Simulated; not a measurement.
# Is the response still linear at 0.4 V/Å? 2H-WSSe 3 layers, ABA

The dipole of a slab grows in proportion to a weak field along its normal. Does the weak-field slope carry to a strong field?

**Method.** Plane waves with PAW datasets (the program's set soft_2), PBE-D3(BJ); atoms held at their relaxed places, 18 Å of vacuum, dipole correction, cell area 8.98 Å², 18×18 k-points, smearing 0.02585 eV. Without field the slab has a gap of 0.41 eV.

```tsv
run	field (V/Å)	dipole (e·Å)
run 1	−0.10	−0.18014
run 2	−0.05	−0.14007
run 3	0.00	−0.09998
run 4	0.05	−0.05983
run 5	0.10	−0.01953
run 6	0.40	?
```

Q: Estimate the withheld value from the rows shown.

A least-squares line through the 5 rows shown has slope 0.802920 and intercept −0.099910; no row lies more than 0.00009 e·Å off it. A perfect conductor with that slope would be 180.95 × 0.80292 / 8.98 = 16.18 Å thick. At 0.40 it gives 0.802920 × 0.40 + (−0.099910) = 0.22126 e·Å, beyond the rows fitted. Rounding and scatter of the rows alone allow about ±0.00035 e·Å there.

The run itself gives 0.23591 e·Å: a miss of +0.01465 e·Å. That is 4.6 % of the induced dipole, a departure from the straight line; meanwhile the gap has gone from 0.41 eV to under 0.05 eV.

**Limits.** Ions are held, so this is the electronic response. Of the series that stay linear within 1 %, this collection keeps about one in seven, and it keeps all that bend. With a small gap or none the response hangs on mesh and smearing, which were not varied here. Spin-orbit coupling is left out, which changes the bands of elements this heavy.

Wall times in the study that this comes from, which may hold more runs than are used here (PBE-D3(BJ), WSeS, 9 atoms, cutoff 420 eV), all on 4 threads of Arm Neoverse V1, shared host:

| run | k-mesh | runs | wall time |
| --- | --- | --- | --- |
| cell relaxation | 12×12×1 | 1 | 5.2 min |
| SCF, bands and DOS | 18×18×1 | 1 | 47 s |
| SCF and bands | 18×18×1 | 10 | 49 to 62 s each |

[Logs are printed without paths, hosts, clocks, repeated set-up lines and the standing remarks that a program may print on its own settings, such as how far it seeks lower states.]
